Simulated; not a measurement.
# Sr3SnSe (hypothetical): electronic free energy of the static lattice less the lowest against volume, fitted and tested on a withheld row

System: Sr3SnSe (hypothetical), 3 Sr, 1 Sn and 1 Se in the cell, space group Pm-3m. From the study “Grüneisen parameters and expansion of Sr3SnSe (hypothetical, Pm-3m)”.

Method: DFT PBEsol, scalar-relativistic, plane waves, PAW. Settings shared by all rows: cutoff 420 eV, 6×6×6 k-mesh, Methfessel-Paxton occupations, smearing width 0.2 eV. Imaginary modes appear at V/V0 = 0.97, 0.985, 1, 1.015, 1.03 and 1.05, so too few stable volumes remain for a free-energy fit. In a metal soft modes also hang on the k-mesh and the smearing, which were not converged here.

Each row is one run; the cell is scaled evenly and the fractional positions agree within 0.0002.

Computed values, one withheld (times on 4 threads of Arm Neoverse V1, shared host):

```tsv
volume (Å³/atom)	electronic free energy of the static lattice less the lowest (meV/atom)	time
36.516	2.618	3.4 s
37.08	0.047	3.4 s
38.21	0.000	3.4 s
38.774	?	3.4 s
39.527	7.428	3.4 s
```

**Question.** Fit the rows given and predict the electronic free energy of the static lattice less the lowest at volume = 38.774 Å³/atom.

**Law.** Energy against volume follows the Birch–Murnaghan form, which is a polynomial in the Eulerian strain: second order (which fixes B′ at 4), a parabola in t = (V/38.21)^(−2/3) − 1. In symbols, E = c0 + c1 t + c2 t², with electronic free energy of the static lattice less the lowest in meV/atom.

**Fit.** Least squares on 4 rows gives c0 = -0.0031462, c1 = -156.626 and c2 = 7882.71.

```tsv
volume (Å³/atom)	t	computed	fit	computed − fit
36.516	0.030693	2.618	2.6154	0.0026
37.08	0.020215	0.047	0.0518	-0.0048
38.21	0	0.000	-0.0031	0.0031
39.527	-0.022338	7.428	7.4289	-0.0009
```

The slope vanishes at t = 0.009935, so the minimum lies at V = 38.21 × (1 + t)^(−3/2) = 37.65 Å³/atom. There B = V d²E/dV² = (4/9)(1 + t)² (d²E/dt²) / V = 30.4 GPa.

**Prediction.** At volume = 38.774 Å³/atom, t = -0.0097209, so the law predicts 2.2643 meV/atom. The computed value is 2.270 meV/atom, 0.0057 above the prediction. The row lies between fitted rows, so this is an interpolation.

[Logs are printed without paths, hosts, clocks, repeated set-up lines and the standing remarks that a program may print on its own settings, such as how far it seeks lower states.]

[Hosts, paths, dates, database ids (printed as entryN), source tags and the programs' standing remarks are cut or masked in the printed files.]

[A step with changed settings may run another functional than the one named; its input shows which.]
